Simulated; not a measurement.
**FeSi2 (Linzhiite, P4/mmm): zone-centre modes under pressure**

Wanted: Grüneisen parameters and pressure coefficients of the modes of FeSi2 (Linzhiite, P4/mmm).

Program: an electronic-structure code. Level of theory: DFT PBEsol, scalar-relativistic, plane waves, PAW; PAW set soft_1. Results are calculated unless marked as measured.

## 1. Starting point

It takes space group P4/mmm (No. 123, tetragonal). The conventional cell has a = 2.684 Å, b = 2.684 Å, c = 5.128 Å, α = 90.00°, β = 90.00°, γ = 90.00°. Nearest to Si lie 4 Fe at 2.35 Å and 1 Si at 2.36 Å. Nearest to Fe lie 8 Si at 2.35 Å. Farther neighbours are not listed.

Structure file:

```cif
data_structure
_symmetry_space_group_name_H-M 'P 1'
_symmetry_Int_Tables_number 1
_cell_length_a 2.6840
_cell_length_b 2.6840
_cell_length_c 5.1280
_cell_angle_alpha 90.000
_cell_angle_beta 90.000
_cell_angle_gamma 90.000
_cell_volume 36.94
loop_
_atom_site_label
_atom_site_type_symbol
_atom_site_fract_x
_atom_site_fract_y
_atom_site_fract_z
_atom_site_occupancy
Si1 Si 0.50000 0.50000 0.27000 1
Si2 Si 0.50000 0.50000 0.73000 1
Fe3 Fe 0.00000 0.00000 0.00000 1
```

## 2. Relaxation

Harmonic phonons are second derivatives at a point where the forces vanish, and they are wanted at zero stress, so atoms and cell are relaxed first.

The input, input.yaml:

```yaml
crystal:
  lattice:
    - [2.684, 0.0, 0.0]
    - [0.0, 2.684, 0.0]
    - [0.0, 0.0, 5.128]
  atoms:
    - { symbol: Si, position: [0.5, 0.5, 0.27] }
    - { symbol: Si, position: [0.5, 0.5, 0.73] }
    - { symbol: Fe, position: [0.0, 0.0, 0.0] }
kpoints:
  mp_grid: { grid: [16, 16, 8] }
hamiltonian:
  xc: pbesol
  pseudopotentials: { kind: paw, paw: { folder: soft_1 }, xc_functional: pbe }
scf:
  occupations: { method: gaussian, width: 0.1 }
output:
  forces: true
  stress: true
  eigenvalues: true
relax:
  adjacent_minimum: "off"
  f_tol: 0.005
  max_steps: 80
  cell: { stress_tol: 0.05 }
```

Command:

```bash
$ dft run input.yaml --threads 4 --pin off --max-ram 10240MiB --backend cpu --events-out ev --progress --plain --runs-dir out
```

Numbers of over 12 decimals in the logs are rounded to 6 here.

The program printed:

```text
Engine: dft, x86_64-unknown-linux-gnu
Pseudopotentials: kind: paw
Pseudopotential: Si, paw, valence charge 4, recommended cutoff 420 eV (normal), soft_1/Si.paw
Pseudopotential: Fe, paw, valence charge 16, recommended cutoff 420 eV (normal), soft_1/Fe.paw
Functional definition: PBEsol
  exchange = pbesol_x
  correlation = pbesol_c
Crystal: 3 atoms, lattice volume = 36.941 Å³
Basis set: ecut = 420 eV, 741 PW (Γ), exchange–correlation on 36×36×72 points (8 copies of the dense FFT grid, shifted against one another)
Bands: 16, of which v1, the nominal top of the filled ones, is band 12 counted from 1 (11 counted from 0)
Symmetry: 16 space group operations
Space group: P4/mmm (ITA 123), of the structure as read, at distance tolerance 3.3e-5 Å
k-points: 225 of 2048
Non-local potential: Si, projectors of the file, l = 0: 2, l = 1: 2, l = 2: 1
Non-local potential: Fe, projectors of the file, l = 0: 3, l = 1: 2, l = 2: 3, l = 3: 1
PAW form: soft (Blöchl's): semilocal exchange-correlation on the pseudo side does not see the compensation charge
PAW frozen core: Si, regenerated for the run's functional, and the local potential with it (the file was generated under x = pbe(κ = 0.804, μ = 0.219515), c = pbe(β = 0.066725))
PAW frozen core: Fe, regenerated for the run's functional, and the local potential with it (the file was generated under x = pbe(κ = 0.804, μ = 0.219515), c = pbe(β = 0.066725))
PAW one-centre angular grid: Si, 110 points (default); XC on 64 Gauss nodes
PAW one-centre angular grid: Fe, 590 points (default); XC on 64 Gauss nodes
Initial density: superposition of atomic densities (chi_scale 0.1, normalization cell, long waves kept (reshape's long-wave potential 0.00 eV rms))
Initial wavefunctions: pseudopotential atomic-orbital guess
Functional: x = pbesol(κ = 0.804, μ = 0.123457), c = pbesol(β = 0.046)
SCF iter   1: F=—  HF=-5695.066151 eV  |F-HF|=—  |Δ(HF+E_count)|=         —  Δρ=1.24e-1  dr2=1.24e1  ethr=3.10e-3  ⟨swp⟩=5.3  Hψ=19443  notcnv=0
preconditioner: auto → none  [metal: Δε(μ)=0.027 eV  Ē_g=8.048 eV  σ=0.100 eV  W_gap=0.15  n_scr=8 (ndim 8)  ℏωp=24.4 eV  f_vac=0.000  D(μ)=1.75/eV (n_scr^D=16)  sad-step TF]
SCF iter   2: F=—  HF=-5694.787278 eV  |F-HF|=—  |Δ(HF+E_count)|=   2.79e-1  Δρ=1.39e-1  dr2=1.27e1  ethr=3.10e-3  ⟨swp⟩=2.0  Hψ=6225  notcnv=0  defer=7
SCF iter   3: F=—  HF=-5693.517648 eV  |F-HF|=—  |Δ(HF+E_count)|=    1.27e0  Δρ=5.14e-2  dr2=1.02e0  ethr=3.10e-3  ⟨swp⟩=3.2  Hψ=6953  notcnv=0  defer=7
SCF iter   4: F=—  HF=-5693.399283 eV  |F-HF|=—  |Δ(HF+E_count)|=   1.18e-1  Δρ=1.15e-2  dr2=1.12e-1  ethr=3.10e-3  ⟨swp⟩=2.6  Hψ=7213  notcnv=0
SCF iter   5: F=—  HF=-5693.362410 eV  |F-HF|=—  |Δ(HF+E_count)|=   3.69e-2  Δρ=3.16e-3  dr2=2.04e-3  ethr=4.68e-4  ⟨swp⟩=2.1  Hψ=6006  notcnv=0
SCF iter   6: F=—  HF=-5693.362322 eV  |F-HF|=—  |Δ(HF+E_count)|=   8.80e-5  Δρ=5.11e-4  dr2=2.88e-5  ethr=8.52e-6  ⟨swp⟩=2.1  Hψ=5324  notcnv=0
SCF iter   7: F=—  HF=-5693.362259 eV  |F-HF|=—  |Δ(HF+E_count)|=   6.23e-5  Δρ=9.48e-5  dr2=1.82e-6  ethr=1.20e-7  ⟨swp⟩=2.0  Hψ=6246  notcnv=0
SCF iter   8: F=-5693.362259 eV  HF=-5693.362259 eV  |F-HF|=3.35e-8  |Δ(HF+E_count)|=   4.58e-7  Δρ=1.55e-5  dr2=5.00e-8  ethr=4.17e-10  ⟨swp⟩=3.9  Hψ=16781  notcnv=0
the search or the solves at the SCF's close seem to have found levels that the self-consistency loop had missed (the run counts 1). By its estimate they hold under 1e-12 electrons; where the run keeps them, the occupations were computed again with them
SCF 1 converged in 8 iterations: F = -5693.362259 eV  dr2 = 5.00e-8
  greatest PAW one-centre occupation: 1.000 electrons in one spin orbital (limit 2), on the Fe atom at site 2 (counted from 0), in its partial waves of l = 1
relax step   1: F+E_penalty+E_count = -5693.36225876 eV  Δ(F+E_penalty+E_count) = +0.000e0 eV  max|allowed force component| = 2.697e-1 eV/Å  Δτ_max = 0.0000 Å  P = -1.639 GPa  Ω = 36.941 Å³  (8 SCF iters, dr2 threshold 1.00e-7 eV, accepted)
Crystal: 3 atoms, lattice volume = 36.650 Å³
Initial density: handed on by an earlier stage of this run
Initial wavefunctions: those handed on with the density
iter 1 solved again at ethr=2.38e-6 eV; its pass at ethr=3.10e-3 eV (dr2=5.71e-4 eV) is discarded
SCF iter   1: F=—  HF=-5693.367148 eV  |F-HF|=—  |Δ(HF+E_count)|=         —  Δρ=1.41e-3  dr2=5.68e-4  ethr=2.38e-6  ⟨swp⟩=2.0  Hψ=21418  notcnv=0
preconditioner: auto → none  [metal: Δε(μ)=0.030 eV  Ē_g=7.635 eV  σ=0.100 eV  W_gap=0.17  n_scr=8 (ndim 8)  ℏωp=24.5 eV  f_vac=0.000  D(μ)=1.03/eV (n_scr^D=2)]
SCF iter   2: F=—  HF=-5693.367050 eV  |F-HF|=—  |Δ(HF+E_count)|=   9.83e-5  Δρ=4.70e-4  dr2=7.30e-5  ethr=2.37e-6  ⟨swp⟩=2.1  Hψ=4997  notcnv=0
SCF iter   3: F=—  HF=-5693.366968 eV  |F-HF|=—  |Δ(HF+E_count)|=   8.24e-5  Δρ=1.80e-4  dr2=1.33e-5  ethr=3.04e-7  ⟨swp⟩=2.1  Hψ=4938  notcnv=0
iter 4 did not close the SCF: its close was put off for the readings that it lacked (scf_convergence_deferred on its scf_iter line)
SCF iter   4: F=-5693.366963 eV  HF=-5693.366963 eV  |F-HF|=5.65e-8  |Δ(HF+E_count)|=   4.47e-6  Δρ=3.36e-5  dr2=1.93e-7  ethr=5.55e-8  ⟨swp⟩=2.0  Hψ=5095  notcnv=0
iter 5 did not close the SCF: its close was put off for the readings that it lacked (scf_convergence_deferred on its scf_iter line)
SCF iter   5: F=-5693.366963 eV  HF=-5693.366963 eV  |F-HF|=1.45e-10  |Δ(HF+E_count)|=   1.61e-9  Δρ=6.26e-6  dr2=6.98e-9  ethr=8.05e-10  ⟨swp⟩=2.4  Hψ=5312  notcnv=0
SCF iter   6: F=-5693.366963 eV  HF=-5693.366963 eV  |F-HF|=1.06e-10  |Δ(HF+E_count)|=   1.12e-9  Δρ=9.19e-7  dr2=2.08e-10  ethr=2.91e-11  ⟨swp⟩=1.8  Hψ=10370  notcnv=0
SCF 2 converged in 6 iterations: F = -5693.366963 eV  dr2 = 2.08e-10
relax step   2: F+E_penalty+E_count = -5693.36696324 eV  Δ(F+E_penalty+E_count) = -4.704e-3 eV  max|allowed force component| = 3.457e-2 eV/Å  Δτ_max = 0.0087 Å  P = -0.413 GPa  Ω = 36.650 Å³  energy of the carried Pulay correction = +1.011e-4 eV  (6 SCF iters, dr2 threshold 3.00e-7 eV, accepted)
Crystal: 3 atoms, lattice volume = 36.578 Å³
iter 1 solved again at ethr=1.26e-7 eV; its pass at ethr=3.10e-3 eV (dr2=3.02e-5 eV) is discarded
SCF iter   1: F=—  HF=-5693.367246 eV  |F-HF|=—  |Δ(HF+E_count)|=         —  Δρ=3.28e-4  dr2=3.10e-5  ethr=1.26e-7  ⟨swp⟩=2.0  Hψ=20816  notcnv=0
preconditioner: auto → none  [metal: Δε(μ)=0.030 eV  Ē_g=7.645 eV  σ=0.100 eV  W_gap=0.17  n_scr=8 (ndim 8)  ℏωp=24.6 eV  f_vac=0.000  D(μ)=1.02/eV (n_scr^D=2)]
SCF iter   2: F=—  HF=-5693.367174 eV  |F-HF|=—  |Δ(HF+E_count)|=   7.14e-5  Δρ=1.06e-4  dr2=4.00e-6  ethr=1.26e-7  ⟨swp⟩=2.7  Hψ=5277  notcnv=0
SCF iter   3: F=—  HF=-5693.367173 eV  |F-HF|=—  |Δ(HF+E_count)|=   9.06e-7  Δρ=4.58e-5  dr2=8.97e-7  ethr=1.66e-8  ⟨swp⟩=2.0  Hψ=4996  notcnv=0
iter 4 did not close the SCF: its close was put off for the readings that it lacked (scf_convergence_deferred on its scf_iter line)
SCF iter   4: F=-5693.367173 eV  HF=-5693.367173 eV  |F-HF|=2.09e-9  |Δ(HF+E_count)|=   3.09e-7  Δρ=7.70e-6  dr2=1.12e-8  ethr=3.74e-9  ⟨swp⟩=2.0  Hψ=5170  notcnv=0
iter 5 did not close the SCF: its close was put off for the readings that it lacked (scf_convergence_deferred on its scf_iter line)
SCF iter   5: F=-5693.367173 eV  HF=-5693.367173 eV  |F-HF|=1.12e-10  |Δ(HF+E_count)|=   1.50e-9  Δρ=1.19e-6  dr2=3.06e-10  ethr=4.66e-11  ⟨swp⟩=2.3  Hψ=5331  notcnv=0
SCF iter   6: F=-5693.367173 eV  HF=-5693.367173 eV  |F-HF|=1.27e-11  |Δ(HF+E_count)|=  2.18e-11  Δρ=3.06e-7  dr2=1.23e-11  ethr=1.27e-12  ⟨swp⟩=1.1  Hψ=9655  notcnv=0
SCF 3 converged in 6 iterations: F = -5693.367173 eV  dr2 = 1.23e-11
relax step   3: F+E_penalty+E_count = -5693.36717312 eV  Δ(F+E_penalty+E_count) = -2.099e-4 eV  max|allowed force component| = 7.775e-3 eV/Å  Δτ_max = 0.0014 Å  P = -0.036 GPa  Ω = 36.578 Å³  energy of the carried Pulay correction = +1.263e-4 eV  (6 SCF iters, dr2 threshold 3.00e-7 eV, accepted)
[...]
relax step   4: F+E_penalty+E_count = -5693.36717684 eV  Δ(F+E_penalty+E_count) = -3.715e-6 eV  max|allowed force component| = 9.623e-4 eV/Å  Δτ_max = 0.0002 Å  P = -0.008 GPa  Ω = 36.574 Å³  energy of the carried Pulay correction = +1.277e-4 eV  (6 SCF iters, dr2 threshold 3.78e-9 eV, accepted)
Initial wavefunctions: pseudopotential atomic-orbital guess (no wavefunctions were taken with the density)
iter 1 solved again at ethr=7.00e-7 eV; its pass at ethr=3.10e-3 eV (dr2=1.68e-4 eV) is discarded
SCF iter   1: F=—  HF=-5693.367112 eV  |F-HF|=—  |Δ(HF+E_count)|=         —  Δρ=1.24e-5  dr2=9.06e-9  ethr=7.00e-7  ⟨swp⟩=2.8  Hψ=28238  notcnv=0
eigensolver tolerance schedule: the retry pair's looser diagonalisation over-reported the residual by 18549.12 of it (diagonalisation noise at an unbounded share of the residual, at the tolerance the schedule requests for it); recorded, not acted on — ethr = c·dr2/N_el stays at c = 1.0e-1
SCF iter   2: F=—  HF=-5693.367047 eV  |F-HF|=—  |Δ(HF+E_count)|=   6.47e-5  Δρ=8.52e-6  dr2=1.04e-8  ethr=3.78e-11  ⟨swp⟩=3.0  Hψ=8016  notcnv=0
SCF iter   3: F=—  HF=-5693.367047 eV  |F-HF|=—  |Δ(HF+E_count)|=   2.43e-9  Δρ=2.68e-6  dr2=2.24e-9  ethr=3.78e-11  ⟨swp⟩=2.2  Hψ=4957  notcnv=0
SCF iter   4: F=—  HF=-5693.367047 eV  |F-HF|=—  |Δ(HF+E_count)|=  2.18e-10  Δρ=6.61e-7  dr2=2.85e-10  ethr=9.31e-12  ⟨swp⟩=2.2  Hψ=4730  notcnv=0
SCF iter   5: F=—  HF=-5693.367047 eV  |F-HF|=—  |Δ(HF+E_count)|=  2.55e-11  Δρ=4.91e-7  dr2=9.07e-11  ethr=1.19e-12  ⟨swp⟩=1.4  Hψ=3882  notcnv=0
SCF iter   6: F=-5693.367047 eV  HF=-5693.367047 eV  |F-HF|=9.09e-13  |Δ(HF+E_count)|=  6.37e-12  Δρ=5.42e-8  dr2=7.79e-13  ethr=1.00e-12  ⟨swp⟩=5.7  Hψ=14852  notcnv=0
SCF 5 converged in 6 iterations: F = -5693.367047 eV  dr2 = 7.79e-13
relax step   5: F+E_penalty+E_count = -5693.36704697 eV  Δ(F+E_penalty+E_count) = +1.299e-4 eV  max|allowed force component| = 9.195e-4 eV/Å  Δτ_max = 0.0000 Å  P = -0.008 GPa  Ω = 36.574 Å³  stress off target by 9.46e-3 GPa  SCF on the basis re-selected at this cell (its energy is not comparable with the rows above)  (6 SCF iters)
basis re-selected at this cell: Δ(F+E_penalty+E_count) = +1.299e-4 eV, ΔP = +0.000 GPa vs the last step (what re-selecting the basis moved, of the pressure what is left beyond the Pulay correction that the steps carried, after the strain that the cell walked since its last selection, with what the two solves' SCF thresholds leave and, on support functions, any second-order correction that the steps lacked; it is no m [...]
SCF converged after 6 iterations
Free energy (F): -5693.367047 eV
Harris-Foulkes:  -5693.367047 eV  (|F-HF|=9.09e-13)
Internal energy: -5693.361938 eV  (E = F + TS)
E sigma→0 (E₀):  -5693.364493 eV
Entropy (-TS):   -0.005109 eV (-1.703 meV/atom)
Fermi energy:    14.386160 eV
--- Per-component energies (eV) ---
  E_band       = -221.931271
  E_kinetic    = 427.055417
  E_local      = -3550.660086  (includes V_loc(G=0)·N_el)
  E_nonlocal   = 333.904837
  E_hartree    = 1570.851896
  E_xc         = -227.725935
  E_vxc        = -245.359165  (∫ρ·V_xc dr)
  E_paw        = -2346.379448  (= ΣΔE_a)
  E_vpaw       = -328.575322  (= ΣTr[D̂ρ^β])
  E_aug_tail   = -0.000803  (compensation charges beyond the density's cutoff)
  E_ewald      = -1900.650138
  E_core_change = 0.242323  (= ΣΔE_core)
  E_smearing   = -0.005109  (= −TS)
  E_closure    = 0.000000  (closes the sum)
  Σ components = -5693.367047   (vs F -5693.367047, Δ=0.00e0)
--- Forces (eV/Å), atoms counted from 1 ---
  atom   1  Si    -0.00000000     0.00000000    -0.00091949
  atom   2  Si     0.00000000     0.00000000     0.00091949
  atom   3  Fe     0.00000000     0.00000000     0.00000000
  max |Σ_I F_I| component: 7.89e-30 eV/Å
--- Stress (GPa, compression-positive) ---
       -0.009458      -0.000000       0.000000
       -0.000000      -0.009458      -0.000000
        0.000000      -0.000000      -0.004171
  P = ⅓ Tr σ = -0.0077 GPa (-0.077 kbar)
--- Band table (eV; the first three rows and the last of 225) ---
  k-point 0: bands = [... 8 lower, 12.6910, 12.8574, 12.8574, 13.7568, 18.9610, 18.9610, 20.9097, 21.5217]
  k-point 1: bands = [... 8 lower, 12.6528, 12.8505, 12.8505, 13.7569, 19.0628, 19.0628, 19.9090, 21.3336]
  k-point 2: bands = [... 8 lower, 12.5146, 12.8341, 12.8341, 13.7571, 18.4733, 19.3565, 19.3565, 21.0236]
  k-point 224: bands = [... 8 lower, 11.0670, 11.0670, 12.5553, 14.5706, 14.7442, 14.7442, 15.4869, 17.3067]
--- Relaxed structure (4 steps of the walk, 4 accepted, 1 SCFs on fresh bases) ---
  F+E_penalty+E_count = -5693.36704697 eV   max|allowed force component| = 9.195e-4 eV/Å   (the final SCF, on the basis selected at the relaxed cell)
  cell:  # Å, volume = 36.5741 Å³
    - [2.676278, 0, 0.0]
    - [0, 2.676278, 0.0]
    - [0.0, 0.0, 5.106362]
  atoms:
    - { symbol: Si, position: [0.5, 0.5, 0.271937] }
    - { symbol: Si, position: [0.5, 0.5, 0.728063] }
    - { symbol: Fe, position: [0, 0, 1.1276153639994848e-19] }
```

The job ended after 6.1 s (4 threads of INTEL XEON PLATINUM 8581C at 2.10GHz (Emerald Rapids), shared host; peak memory 0.51 GiB; 22 s of CPU time).

This run has no spin polarisation, although Fe can carry a moment.

Step by step:

| step | energy less that of the first step (eV) | largest force component (eV/Å) | pressure (GPa) | volume (Å³) |
| --- | --- | --- | --- | --- |
| 1 | 0.0000 | 0.2697 | -1.64 | 36.94 |
| 2 | -0.0047 | 0.0346 | -0.41 | 36.65 |
| 3 | -0.0049 | 0.0078 | -0.04 | 36.58 |
| 4 | -0.0049 | 0.0010 | -0.01 | 36.57 |
| 5* | -0.0048 | 0.0009 | -0.01 | 36.57 |

Relaxation steps marked * repeat the geometry before them on a plane-wave basis chosen anew for their cell, so energy and pressure can jump there.

The run keeps the 16 symmetry operations that it works with, so distortions that break them were not tested.

| conventional cell, symmetrised | before | after | change |
| --- | --- | --- | --- |
| a (Å) | 2.684 | 2.676 | -0.3 % |
| b (Å) | 2.684 | 2.676 | -0.3 % |
| c (Å) | 5.128 | 5.106 | -0.4 % |
| volume (Å³/atom) | 12.31 | 12.19 | -1.0 % |

The relaxed structure:

```
Si Fe
1.0
     2.67628    0.00000    0.00000
     0.00000    2.67628    0.00000
     0.00000    0.00000    5.10636
Si Fe
2 1
Direct
  0.50000 0.50000 0.27194
  0.50000 0.50000 0.72806
  0.00000 0.00000 0.00000
```

This step gave:

```
pressure          : -0.007695 GPa
volume per atom   : 12.19 Å³
gap on the k-mesh : 0 eV
```

In this step the volume went from 12.31 to 12.19 Å³/atom.

## 3. Tight relaxation

Phonons need small forces and stress, so the relaxation is finished with tight tolerances on 16×16×8 k points.

input.yaml, the sections that differ from step 2:

```yaml
crystal:
  lattice:
    - [2.6762778663, 0.0, 0.0]
    - [0.0, 2.6762778663, 0.0]
    - [0.0, 0.0, 5.1063618678]
  atoms:
    - { symbol: Si, position: [0.5, 0.5, 0.2719374108] }
    - { symbol: Si, position: [0.5, 0.5, 0.7280625892] }
    - { symbol: Fe, position: [0.0, 0.0, 0.0] }
scf:
  occupations: { method: methfessel_paxton, width: 0.2 }
relax:
  adjacent_minimum: "off"
  f_tol: 0.001
  max_steps: 60
  cell: { stress_tol: 0.01 }
# kpoints, hamiltonian, output: as in step 2
```

The program printed:

```text
[...]
Crystal: 3 atoms, lattice volume = 36.574 Å³
Basis set: ecut = 420 eV, 733 PW (Γ), exchange–correlation on 36×36×72 points (8 copies of the dense FFT grid, shifted against one another)
Bands: 16, of which v1, the nominal top of the filled ones, is band 12 counted from 1 (11 counted from 0)
Symmetry: 16 space group operations
[...]
k-points: 225 of 2048
[...]
k-point 224: bands = [... 8 lower, 11.0717, 11.0717, 12.5583, 14.5745, 14.7468, 14.7468, 15.4899, 17.3122]
--- Relaxed structure (3 steps of the walk, 3 accepted, 1 SCFs on fresh bases) ---
[...]
cell:  # Å, volume = 36.5659 Å³
    - [2.675824, 0, 0]
    - [0, 2.675824, 0]
    - [0, 0, 5.106950]
  atoms:
    - { symbol: Si, position: [0.5, 0.5, 0.271975] }
    - { symbol: Si, position: [0.5, 0.5, 0.728025] }
    - { symbol: Fe, position: [0, 0, 0] }
[key lines of the parts left out:]
SCF converged after 7 iterations
Free energy (F): -5693.363928 eV
Fermi energy:    14.392019 eV
P = ⅓ Tr σ = -0.0025 GPa (-0.025 kbar)
```

Run time: 4.6 s. Hardware: 4 threads; peak memory 0.5 GiB; 16 s of CPU time.

Little changed from the start: no atom moved by 0.005 Å and no cell edge by 0.1 %.

Numbers from this step:

* pressure: -0.002487 GPa

The largest force component left is 0.26 meV/Å and the pressure is -0.002 GPa, within the tolerances set. The cell now holds 12.19 Å³/atom.

[end of part 1 of 2]

[Logs are printed without paths, hosts, clocks, repeated set-up lines and the standing remarks that a program may print on its own settings, such as how far it seeks lower states.]

[Hosts, paths, dates, database ids (printed as entryN), source tags and the programs' standing remarks are cut or masked in the printed files.]
